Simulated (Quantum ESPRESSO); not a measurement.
**HfB2 (P6/mmm): the B K absorption edge**

What does one-electron theory with a core hole give for the B K edge of HfB2 (P6/mmm)?

Main program and level: Quantum ESPRESSO 7.5; X-ray absorption near-edge structure, plane-wave PAW PBE, one-electron final states by a Lanczos continued fraction, without spin-orbit coupling.

### Step 1. The starting structure

The structure is hexagonal, space group P6/mmm (No. 191). The conventional cell has a = 3.140 Å, b = 3.140 Å, c = 3.480 Å, α = 90.00°, β = 90.00°, γ = 120.00°. Nearest to Hf lie 12 B at 2.51 Å. B has 3 B at 1.81 Å and 6 Hf at 2.51 Å nearest. Farther neighbours are not listed.

### Step 2. The field without a hole

A plain self-consistent run shows whether there is a gap, which decides the set-up of the core-hole run.

Contents of scf.in:

```
&control
   calculation='scf', prefix='x', pseudo_dir='../pp', outdir='tmp', tprnfor=.true.
/
&system
   ibrav=0, nat=3, ntyp=3, nbnd=13
   ecutwfc=56, ecutrho=360
   occupations='smearing', smearing='mv', degauss=0.015
/
&electrons
   conv_thr=3.0e-08, electron_maxstep=120
   mixing_beta=0.5
/
ATOMIC_SPECIES
Hf 1.0 Hf.pbe-spn-kjpaw.UPF
B3 1.0 B.pbe-n-kjpaw.UPF
B 1.0 B.pbe-n-kjpaw.UPF
CELL_PARAMETERS angstrom
  3.14000000 0.00000000 0.00000000
  -1.57000000 2.71931977 0.00000000
  0.00000000 0.00000000 3.48000000
ATOMIC_POSITIONS crystal
Hf   0.00000000 0.00000000 0.00000000
B3   0.66666667 0.33333333 0.50000000
B    0.33333333 0.66666667 0.50000000
K_POINTS automatic
10 10 8 0 0 0
```

Contents of Hf.pbe-spn-kjpaw.ld1.in:

```
&input
   title='Hf', zed=72., rel=1, iswitch=3, dft='PBE',
   config='[Xe] 4f14 6s2 6p0 5d2'
/
&inputp
   file_pseudopw='Hf.pbe-spn-kjpaw.UPF', author='',
   lpaw=.true.,
   pseudotype=3,
   lloc=-1,
   rcloc=1.7,
   which_augfun='PSQ',
   rmatch_augfun_nc=.true.,
   nlcc=.true.,
   new_core_ps=.true.,
   rcore=1.2,
   tm=.true.,
   lgipaw_reconstruction=.true., use_paw_as_gipaw=.true.
/
6
5S  1  0  2.00  0.00  1.00  1.30  0.0
6S  2  0  2.00  0.00  1.00  1.30  0.0
5P  2  1  6.00  0.00  1.10  1.30  0.0
6P  3  1  0.00 -2.20  1.10  1.30  0.0
5D  3  2  2.00  0.00  1.50  1.60  0.0
5D  3  2  0.00  0.05  1.50  1.60  0.0
```

Contents of B.pbe-n-kjpaw.ld1.in:

```
&input
   title='B', zed=5., rel=1, iswitch=3, dft='PBE',
   config='[He] 2s2 2p1'
/
&inputp
   file_pseudopw='B.pbe-n-kjpaw.UPF', author='',
   lpaw=.true.,
   pseudotype=3,
   lloc=-1,
   rcloc=1.2,
   which_augfun='PSQ',
   rmatch_augfun_nc=.true.,
   nlcc=.true.,
   new_core_ps=.true.,
   rcore=0.9,
   tm=.true.,
   lgipaw_reconstruction=.true., use_paw_as_gipaw=.true.
/
4
2S  1  0  2.00  0.00  1.00  1.20  0.0
2S  1  0  0.00  3.00  1.00  1.20  0.0
2P  2  1  1.00  0.00  1.00  1.40  0.0
2P  2  1  0.00  1.50  1.00  1.40  0.0
```

Run with:

```
$ OMP_NUM_THREADS=1 mpirun --oversubscribe --bind-to none -np 4 pw.x -nk 4 -in scf.in > scf.out
```

The log of the run:

```text
     [... banner and references ...]
using ibrav=0 with symmetry is DISCOURAGED, use correct ibrav instead

     G-vector sticks info
     --------------------

     Using Slab Decomposition

     bravais-lattice index     =            0
     lattice parameter (alat)  =       5.9337  a.u.
     unit-cell volume          =     200.5237 (a.u.)^3
     number of atoms/cell      =            3
     number of atomic types    =            3
     number of electrons       =        18.00
     number of Kohn-Sham states=           13
     kinetic-energy cutoff     =      56.0000  Ry
     charge density cutoff     =     360.0000  Ry
     scf convergence threshold =      3.0E-08
     mixing beta               =       0.5000
     number of iterations used =            8  plain     mixing
     Exchange-correlation= SLA  PW   PBX  PBC
                           (   1   4   3   4   0   0   0)

     celldm(1)=   5.933740  celldm(2)=   0.000000  celldm(3)=   0.000000
     celldm(4)=   0.000000  celldm(5)=   0.000000  celldm(6)=   0.000000

     crystal axes: (cart. coord. in units of alat)
               a(1) = (   1.000000   0.000000   0.000000 )
               a(2) = (  -0.500000   0.866025   0.000000 )
               a(3) = (   0.000000   0.000000   1.108280 )

     reciprocal axes: (cart. coord. in units 2 pi/alat)
               b(1) = (  1.000000  0.577350 -0.000000 )
               b(2) = (  0.000000  1.154701  0.000000 )
               b(3) = (  0.000000 -0.000000  0.902299 )

     PseudoPot. #1 for Hf:     Pseudo is Projector augmented-wave + core cor, Zval = 12.0

     ../pp/B.pbe-n-kjpaw.UPF
     Pseudo is Projector augmented-wave + core cor, Zval =  3.0
     Shape of augmentation charge: PSQ
     Using radial grid of 1059 points,  4 beta functions with:
                l(1) =   0
                l(2) =   0
                l(3) =   1
                l(4) =   1
     Q(r) pseudized with 0 coefficients

     ../pp/B.pbe-n-kjpaw.UPF
     Pseudo is Projector augmented-wave + core cor, Zval =  3.0
     Shape of augmentation charge: PSQ
     Using radial grid of 1059 points,  4 beta functions with:
                l(1) =   0
                l(2) =   0
                l(3) =   1
                l(4) =   1
     Q(r) pseudized with 0 coefficients

     atomic species   valence    mass     pseudopotential
     Hf               12.00     1.00000     Hf( 1.00)
     B3                3.00     1.00000     B ( 1.00)
     B                 3.00     1.00000     B ( 1.00)

     12 Sym. Ops. (no inversion) found

   Cartesian axes

     site n.     atom                  positions (alat units)
         1        Hf     tau(   1) = (   0.0000000   0.0000000   0.0000000  )
         2        B3     tau(   2) = (   0.5000000   0.2886751   0.5541401  )
         3        B      tau(   3) = (  -0.0000000   0.5773503   0.5541401  )

     number of k points=    70  Marzari-Vanderbilt smearing, width (Ry)=  0.0150
                       cart. coord. in units 2pi/alat
        k(    1) = (   0.0000000   0.0000000   0.0000000), wk =   0.0025000
        k(    2) = (   0.0000000   0.0000000   0.1127874), wk =   0.0050000
        k(    3) = (   0.0000000   0.0000000   0.2255747), wk =   0.0050000
        k(    4) = (   0.0000000   0.0000000   0.3383621), wk =   0.0050000
        k(    5) = (   0.0000000   0.0000000  -0.4511494), wk =   0.0025000
[...]
k(   68) = (   0.3000000   0.5196152   0.2255747), wk =   0.0300000
        k(   69) = (   0.3000000   0.5196152   0.3383621), wk =   0.0300000
        k(   70) = (   0.3000000   0.5196152  -0.4511494), wk =   0.0150000

     Dense  grid:    23085 G-vectors     FFT dimensions: (  36,  36,  40)

     Smooth grid:    11329 G-vectors     FFT dimensions: (  30,  30,  32)

     Initial potential from superposition of free atoms

     starting charge      17.9975, renormalised to      18.0000
[...]
total energy              =    -719.36889539 Ry
     estimated scf accuracy    <       0.00002100 Ry

     iteration #  6     ecut=    56.00 Ry     beta= 0.50
     Davidson diagonalization with overlap
     ethr =  1.17E-07,  avg # of iterations =  2.0

     total energy              =    -719.36889932 Ry
     estimated scf accuracy    <       0.00000007 Ry

     iteration #  7     ecut=    56.00 Ry     beta= 0.50
     Davidson diagonalization with overlap
     ethr =  3.77E-10,  avg # of iterations =  4.1

     total energy              =    -719.36889940 Ry
     estimated scf accuracy    <       0.00000007 Ry

     iteration #  8     ecut=    56.00 Ry     beta= 0.50
     Davidson diagonalization with overlap
     ethr =  3.77E-10,  avg # of iterations =  2.4

     End of self-consistent calculation

          k = 0.0000 0.0000 0.0000 (  1413 PWs)   bands (ev):

   -45.2179 -14.0719 -13.5914 -13.5914   2.7822  13.5366  13.6282  13.6282
    13.6931  20.5778  20.5778  21.1902  21.1911

          k = 0.0000 0.0000 0.1128 (  1419 PWs)   bands (ev):

   -45.2168 -14.1135 -13.5884 -13.5884   3.0270  12.0102  13.7790  13.7790
    15.1420  19.1905  19.1905  20.6569  20.6571

          k = 0.0000 0.0000 0.2256 (  1420 PWs)   bands (ev):

   -45.2143 -14.2122 -13.5812 -13.5812   3.7040  10.3786  14.2145  14.2145
    16.6470  17.9159  17.9159  19.4518  19.4518

          k = 0.0000 0.0000 0.3384 (  1402 PWs)   bands (ev):

   -45.2118 -14.3085 -13.5738 -13.5738   4.6166   8.9064  14.8467  14.8467
    17.1280  17.1280  18.0682  18.1902  18.1902

          k = 0.0000 0.0000-0.4511 (  1396 PWs)   bands (ev):

   -45.2108 -14.3477 -13.5708 -13.5708   5.1754   8.1648  15.2641  15.2641
    16.8621  16.8621  17.5404  17.5404  18.7748

          k = 0.0000 0.1155 0.0000 (  1419 PWs)   bands (ev):

[...]
k = 0.0000 0.1155-0.4511 (  1400 PWs)   bands (ev):

[...]
k = 0.0000 0.2309-0.4511 (  1412 PWs)   bands (ev):

[...]
k = 0.0000 0.3464-0.4511 (  1422 PWs)   bands (ev):

[...]
k = 0.0000 0.4619-0.4511 (  1428 PWs)   bands (ev):

[...]
k = 0.0000-0.5774 0.0000 (  1412 PWs)   bands (ev):

[...]
k = 0.0000-0.5774 0.1128 (  1412 PWs)   bands (ev):

[...]
k = 0.0000-0.5774 0.2256 (  1422 PWs)   bands (ev):

[...]
k = 0.0000-0.5774 0.3384 (  1436 PWs)   bands (ev):

[...]
k = 0.0000-0.5774-0.4511 (  1428 PWs)   bands (ev):

[...]
k = 0.2000 0.4619-0.4511 (  1434 PWs)   bands (ev):

[...]
k = 0.2000 0.5774-0.4511 (  1422 PWs)   bands (ev):

[...]
k = 0.3000 0.5196 0.1128 (  1427 PWs)   bands (ev):

[...]
k = 0.3000 0.5196 0.2256 (  1420 PWs)   bands (ev):

   -45.1604 -14.1682 -14.0400 -14.0255   7.2659   8.2321   9.9214  13.3402
    13.7114  19.6696  20.4348  21.3144  23.4603

          k = 0.3000 0.5196 0.3384 (  1424 PWs)   bands (ev):

   -45.1580 -14.1538 -14.1202 -14.0124   7.0258   7.9977  10.6705  13.2827
    13.4228  20.8627  21.8454  22.4398  22.6841

          k = 0.3000 0.5196-0.4511 (  1420 PWs)   bands (ev):

   -45.1570 -14.1532 -14.1477 -14.0069   6.9209   7.9018  11.0608  13.2339
    13.3366  21.0388  21.9524  22.9862  23.5112

     the Fermi energy is    16.4299 ev

!    total energy              =    -719.36889942 Ry
     total all-electron energy =    -30256.609796 Ry
     estimated scf accuracy    <          9.5E-09 Ry
     smearing contrib. (-TS)   =      -0.00003583 Ry
     internal energy E=F+TS    =    -719.36886360 Ry

     The total energy is F=E-TS. E is the sum of the following terms:
     one-electron contribution =      -2.28678520 Ry
     hartree contribution      =      12.86806260 Ry
     xc contribution           =     -47.60151940 Ry
     ewald contribution        =     -97.69983936 Ry
     one-center paw contrib.   =    -584.64878224 Ry

     convergence has been achieved in   8 iterations

     Forces acting on atoms (cartesian axes, Ry/au):

     atom    1 type  1   force =     0.00000000    0.00000000    0.00000000
     atom    2 type  2   force =     0.00000000    0.00000000    0.00000000
     atom    3 type  3   force =     0.00000000    0.00000000    0.00000000

     Total force =     0.000000     Total SCF correction =     0.000000

     XML data file, charge density, pseudopotentials, collected wavefunctions

=------------------------------------------------------------------------------=
   JOB DONE.
=------------------------------------------------------------------------------=
```

Wall time 4.5 s (4 MPI ranks of Intel Xeon 6975P-C (Granite Rapids), shared host); peak memory 0.08 GiB; 17 s of CPU time.

Absorbing atoms carry a label of their own (element plus a letter or digit), as the spectrum program needs them as separate species.

The mesh shows no gap, so the system is treated as a metal and the core electron is put at the Fermi level (neutral cell).

### Step 3. Spectrum without a core hole, B atom 2

This cheap baseline ignores the attraction of the hole: it shows the absorber's empty states as they are in the ground state.

The absorber has 3 B at 1.81 Å (trigonal planar, site symmetry -6m2).

Contents of xspectra.in:

```
&input_xspectra
   calculation='xanes_dipole', edge='K'
   prefix='x', outdir='tmp', xiabs=2, xe0=16.4299
   xonly_plot=.false., x_save_file='xanes.sav'
   xniter=3000, xcheck_conv=20, xerror=0.005
   xcoordcrys=.false., xepsilon(1)=1, xepsilon(2)=0, xepsilon(3)=0
/
&plot
   xnepoint=413, xemin=-10, xemax=45, terminator=.true., cut_occ_states=.true.
   xgamma=0.4
/
&pseudos
   filecore='../B.wfc'
/
&cut_occ
   cut_desmooth=0.1, cut_stepl=0.05, cut_stepu=0.05, cut_ierror=1e-5
/
11 11 9 0 0 0
```

Run with:

```
$ OMP_NUM_THREADS=1 mpirun --oversubscribe --bind-to none -np 4 xspectra.x -nk 4 -in xspectra.in > xspectra.out
```

The log of the run:

```text
     [... banner and references ...]
Reading input_file

     calculation: xanes_dipole

     xepsilon  [cartesian coordinates]:   1.000000   0.000000   0.000000

     xonly_plot: FALSE
        => complete calculation: Lanczos + spectrum plot

     filecore (core-wavefunction file): ../B.wfc

     main plot parameters:
        cut_occ_states: TRUE
        gamma_mode:  constant
        -> using xgamma [eV]:  0.40
        xemin [eV]: -10.00
        xemax [eV]:  45.00
        xnepoint:  413
        xe0 [eV]:  16.429900 (energy zero read in input file)

[...]
Results of STEP 1 successfully written in x_save_file
     x_save_file name:
     ->  xanes.sav
     x_save_file version:  2

     ... End STEP 1 ...

     ... Begin STEP 2 ...

     The spectrum is calculated using the following parameters:
        xe0 [eV]:   16.4299
        the occupied states are elimintate from the spectrum
        xemin [eV]: -10.00
        xemax [eV]:  45.00
        xnepoint:  413
        constant broadening parameter [eV]:    0.400
        Core level energy [eV]:  -188.0
         (from electron binding energy of neutral atoms in X-ray data booklet)

     Cross-section successfully written in xanes.dat

     ... End STEP 2 ...

                                END JOB XSpectra
```

Run time: 51 s. Hardware: 4 MPI ranks; peak memory 0.12 GiB.

The B K spectrum, B atom 2, no core hole (energy from the energy zero of the input (xe0, at the border of filled and empty states); intensity scaled to a mean of 1 over the first 20 eV; the points at xe0, where the cut of filled states can leave a spike, are interpolated; polarised curves are means over the symmetry-equivalent atoms):

```
E (eV)  isotropic  ε ⊥ c  ε ∥ c
  -2.0       0.03   0.03   0.04
  -1.0       0.05   0.04   0.06
   0.0       0.14   0.11   0.19
   1.0       0.37   0.28   0.53
   2.0       0.49   0.43   0.62
   3.0       0.48   0.50   0.46
   4.0       0.58   0.59   0.55
   5.0       0.67   0.67   0.66
   6.0       0.79   0.73   0.93
   7.0       1.07   0.82   1.56
   8.0       1.11   0.79   1.75
   9.0       1.16   0.88   1.72
  10.0       1.38   1.32   1.49
  11.0       1.58   1.63   1.48
  12.0       1.64   1.77   1.38
  13.0       1.52   1.66   1.25
  14.0       1.49   1.77   0.92
  15.0       1.25   1.53   0.68
  16.0       1.61   2.09   0.64
  17.0       1.26   1.60   0.59
  18.0       0.70   0.85   0.40
  19.0       0.50   0.54   0.44
  20.0       0.57   0.51   0.68
  21.0       0.54   0.45   0.71
  22.0       0.51   0.46   0.60
  23.0       0.61   0.52   0.79
  24.0       0.84   0.73   1.07
  25.0       0.96   0.85   1.16
  26.0       1.08   1.08   1.08
  27.0       1.08   1.09   1.07
  28.0       0.89   0.78   1.10
  29.0       0.60   0.51   0.78
  30.0       0.55   0.54   0.56
  31.0       0.71   0.76   0.60
  32.0       0.66   0.71   0.56
```

Main maxima below 24 eV (height): 7.5 eV (1.13), 8.6 eV (1.27), 11.5 eV (1.70), 12.2 eV (1.66), 13.5 eV (1.55) and 16.2 eV (1.68). A K edge sees empty p states on the absorber.

### Step 4. Another broadening

The final state's lifetime shortens with energy, so measured features broaden above the edge; the saved Lanczos coefficients are redrawn with a width that grows.

Contents of xspectra_plot.in:

```
&input_xspectra
   calculation='xanes_dipole', edge='K'
   prefix='x', outdir='tmp', xiabs=2, xe0=16.4299
   xonly_plot=.true., x_save_file='xanes.sav'
   xniter=3000, xcheck_conv=20, xerror=0.005
   xcoordcrys=.false., xepsilon(1)=1, xepsilon(2)=0, xepsilon(3)=0
/
&plot
   xnepoint=413, xemin=-10, xemax=45, terminator=.true., cut_occ_states=.true.
   gamma_mode='variable', gamma_energy(1)=4, gamma_energy(2)=25, gamma_value(1)=0.3, gamma_value(2)=2.5
/
&pseudos
   filecore='../B.wfc'
/
&cut_occ
   cut_desmooth=0.1, cut_stepl=0.05, cut_stepu=0.05, cut_ierror=1e-5
/
11 11 9 0 0 0
```

Run with:

```
$ OMP_NUM_THREADS=1 xspectra.x -in xspectra_plot.in > xspectra_plot.out
```

The log of the run:

```text
     [... banner and references ...]
Reading input_file
     -------------------------------------------------------------------------

     calculation: xanes_dipole

     xonly_plot: TRUE
        => only the spectrum plot

     main plot parameters:
        cut_occ_states: TRUE
        gamma_mode:  variable
        -> first, constant up to point ( 4.00, 0.30) [eV]
        -> then, linear up to point (25.00, 2.50) [eV]
        -> finally, constant up to xemax
        xemin [eV]: -10.00
        xemax [eV]:  45.00
        xnepoint:  413
[...]
xemin [eV]: -10.00
        xemax [eV]:  45.00
        xnepoint:  413
        energy-dependent broadening parameter:
         -> first, constant up to point ( 4.00, 0.30) [eV]
         -> then, linear up to point (25.00, 2.50) [eV]
         -> finally, constant up to xemax
        Core level energy [eV]:  -188.0
         (from electron binding energy of neutral atoms in X-ray data booklet)

     Cross-section successfully written in xanes.dat

     -------------------------------------------------------------------------
                                END JOB XSpectra
     -------------------------------------------------------------------------
[key lines of the parts left out:]
Fermi level [eV]:  16.6950
```

Wall time 16 s (1 MPI rank); peak memory 0.11 GiB.

With a Lorentzian half width 0.3 eV up to 4 eV, rising linearly to 2.5 eV at 25 eV, the maxima are 1.7 eV (0.54) and 11.8 eV (1.53).

### Step 5. Supercell without a hole, the energy reference

The photon energy needs a difference of total energies, so the cell and mesh of the coming hole run are first run without a hole.

Contents of scf.in:

```
&control
   calculation='scf', prefix='x', pseudo_dir='../pp', outdir='tmp', tprnfor=.true.
/
&system
   ibrav=0, nat=18, ntyp=2, nbnd=66
   ecutwfc=56, ecutrho=360
   occupations='smearing', smearing='mv', degauss=0.015
/
&electrons
   conv_thr=1.8e-07, electron_maxstep=120
   mixing_beta=0.5
/
ATOMIC_SPECIES
Hf 1.0 Hf.pbe-spn-kjpaw.UPF
B 1.0 B.pbe-n-kjpaw.UPF
CELL_PARAMETERS angstrom
  4.71000000 2.71931977 0.00000000
  4.71000000 -2.71931977 0.00000000
  0.00000000 0.00000000 -6.96000000
ATOMIC_POSITIONS crystal
Hf   0.00000000 0.00000000 0.00000000
Hf   0.00000000 0.00000000 0.50000000
Hf   0.33333333 0.33333333 0.00000000
Hf   0.33333333 0.33333333 0.50000000
Hf   0.66666667 0.66666667 0.00000000
Hf   0.66666667 0.66666667 0.50000000
B    0.33333333 0.00000000 0.75000000
B    0.33333333 0.00000000 0.25000000
B    0.66666667 0.33333333 0.75000000
B    0.66666667 0.33333333 0.25000000
B    0.00000000 0.66666667 0.75000000
B    0.00000000 0.66666667 0.25000000
B    0.33333333 0.66666667 0.75000000
B    0.33333333 0.66666667 0.25000000
B    0.66666667 0.00000000 0.75000000
B    0.66666667 0.00000000 0.25000000
B    0.00000000 0.33333333 0.75000000
B    0.00000000 0.33333333 0.25000000
K_POINTS automatic
6 6 4 0 0 0
```

Run with:

```
$ OMP_NUM_THREADS=1 mpirun --oversubscribe --bind-to none -np 4 pw.x -nk 4 -in scf.in > scf.out
```

The log of the run:

```text
     [... banner and references ...]
[banner, memory and clock lines left out]
Found identity + (  0.0000  0.0000  0.5000) symmetry
     This is a supercell, fractional translations are disabled
     using ibrav=0 with symmetry is DISCOURAGED, use correct ibrav instead

     G-vector sticks info

     bravais-lattice index     =            0
     lattice parameter (alat)  =      10.2775  a.u.
     unit-cell volume          =    1203.1424 (a.u.)^3
[...]
atom    3 type  1   force =    -0.00000000   -0.00000000    0.00000000
[...]
atom   17 type  2   force =     0.00003701   -0.00002137    0.00000330
     atom   18 type  2   force =     0.00003701   -0.00002137   -0.00000330

     Total force =     0.000148     Total SCF correction =     0.000301
     SCF correction compared to forces is large: reduce conv_thr to get better values

     XML data file, charge density, pseudopotentials, collected wavefunctions
[key lines of the parts left out:]
!    total energy              =   -4316.21206046 Ry
the Fermi energy is    16.4598 ev
convergence has been achieved in   9 iterations
```

The job ended after 49 s (4 MPI ranks; peak memory 0.34 GiB; 3.3 min of CPU time).

Reference energy: -2469972.869 eV with the cores included.

(Part 1 of 4 ends here.)

[Banner, clock and machine lines of the logs are left out without a mark of their own.]

[Logs are printed without paths, hosts, clocks, repeated set-up lines and the standing remarks that a program may print on its own settings, such as how far it seeks lower states.]

[Hosts, paths, dates, database ids (printed as entryN), source tags and the programs' standing remarks are cut or masked in the printed files.]

[Lists of maxima count a maximum above −3 eV only where it reaches 4 % of the highest in the window and stands out from its surroundings by 2 % of it (1.5 % where it reaches 55 %); shoulders and weaker maxima are passed over, and of the rest the first, up to two pre-edge ones and the few strongest are named.]
